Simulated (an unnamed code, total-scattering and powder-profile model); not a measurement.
## BaCu3N: G(r) from the structure

Space group Pm-3m (no. 221), a = 4.3036 Å.

| site | atom | x | y | z |
| --- | --- | --- | --- | --- |
| 1a | Ba | 0 | 0 | 0 |
| 3c | Cu | 1/2 | 0 | 1/2 |
| 1b | N | 1/2 | 1/2 | 1/2 |

A made-up structure: cell and coordinates come from a PBEsol relaxation of a made-up starting structure.

G(r) = 4πr[ρ(r) − ρ₀] is calculated in real space: each pair gives a Gaussian of variance (Ui + Uj)(1 − δ₂/r² + Qbroad²r²) and weight bi bj/⟨b⟩², damped by exp(−(Qdamp r)²/2) and cut at Qmax. Settings: neutron weights, Uiso Ba 0.0062, Cu 0.0086, N 0.0109 Å², Qmax 25 Å⁻¹, Qdamp 0.006 Å⁻¹, Qbroad 0.02 Å⁻¹, δ₂ 1 Å², r up to 20.0 Å.

Q: Where are the maxima of G(r), and which pairs make the first ones?

| maximum (Å) | G (Å⁻²) | heaviest pairs near it |
| --- | --- | --- |
| 2.15 | 2.9 | Cu–N 2.152 Å, 2 per Cu on average |
| 3.04 | 6.7 | Cu–Cu 3.043 Å, 8 per Cu on average; Ba–Cu 3.043 Å, 12 per Ba on average |
| 3.72 | -0.7 | Ba–N 3.727 Å, 8 per Ba on average |

Weights bi bj/⟨b⟩² an atom pair: Ba–Ba 0.45, Ba–Cu 0.69, Ba–N 0.84, Cu–Cu 1.05, Cu–N 1.28, N–N 1.55.

Maxima of clear prominence from the shortest distance on, r in Å (G in Å⁻²): 2.15 (2.9), 3.04 (6.7), 3.72 (-0.7), 4.30 (1.0), 4.81 (3.6), 5.27 (6.0), 6.10 (1.5), 6.46 (2.1), 6.80 (2.8), 8.04 (7.2), 9.07 (3.6), 9.70 (2.7), 10.96 (7.7), 11.70 (4.3), 12.53 (2.5), 13.24 (3.0), 13.82 (5.0), 14.47 (1.7), 15.21 (4.8), 15.77 (6.1), 16.91 (3.0), 17.47 (5.4), 17.82 (2.9), 18.51 (5.5), 19.90 (3.0).

```text
 1.00  -0.79   1.20  -0.94   1.40  -1.10   1.60  -1.27
 1.80  -1.34   2.00   0.60   2.20   2.54   2.40  -1.28
 2.60  -2.06   2.80  -1.04   3.00   6.19   3.20   1.40
 3.40  -2.46   3.60  -1.47   3.80  -1.08   4.00  -2.63
 4.20  -0.09   4.40  -0.03   4.60  -1.03   4.80   3.60
 5.00  -0.07   5.20   4.66   5.40   1.71   5.60  -4.06
 5.80  -3.96   6.00   0.24   6.20   0.60   6.40   1.70
 6.60   0.88   6.80   2.80   7.00  -1.14   7.20  -1.99
 7.40  -2.15   7.60  -1.77   7.80   0.16   8.00   6.69
 8.20   0.20   8.40  -5.60   8.60  -3.42   8.80   1.02
 9.00   3.32   9.20   1.73   9.40  -1.92   9.60   1.85
 9.80   2.27  10.00   0.58  10.20  -3.66  10.40  -3.69
10.60   0.32  10.80   2.33  11.00   7.20  11.20  -2.71
11.40  -4.30  11.60   2.85  11.80   2.37  12.00  -5.49
12.20  -3.45  12.40   0.84  12.60   1.90  12.80  -0.13
13.00  -0.45  13.20   2.59  13.40  -1.52  13.60  -0.16
13.80   4.95  14.00   0.77  14.20  -2.25  14.40   1.30
14.60  -0.41  14.80  -7.04  15.00  -2.71  15.20   4.77
15.40   0.14  15.60   1.79  15.80   5.88  16.00   0.30
16.20  -0.39  16.40  -3.66  16.60  -5.56  16.80  -0.02
17.00   0.66  17.20  -4.54  17.40   4.29  17.60   3.01
17.80   2.86  18.00  -0.73  18.20  -3.81  18.40   3.07
18.60   3.64  18.80  -0.69  19.00  -2.53  19.20  -4.61
19.40  -0.19  19.60   0.13  19.80   1.95  20.00   1.73
```
(pairs of r in Å and G in Å⁻²)

The run (unnamed code, cell relaxation, PBEsol, spin-polarised, BaCu3N, 5 atoms, k-mesh 6×6×6, cutoff 420 eV) took 18 s on 4 threads of Intel Xeon Platinum 8488C (Sapphire Rapids), shared host.

[Logs are printed without paths, hosts, clocks, repeated set-up lines and the standing remarks that a program may print on its own settings, such as how far it seeks lower states.]

[A formula made up here can match a known compound.]
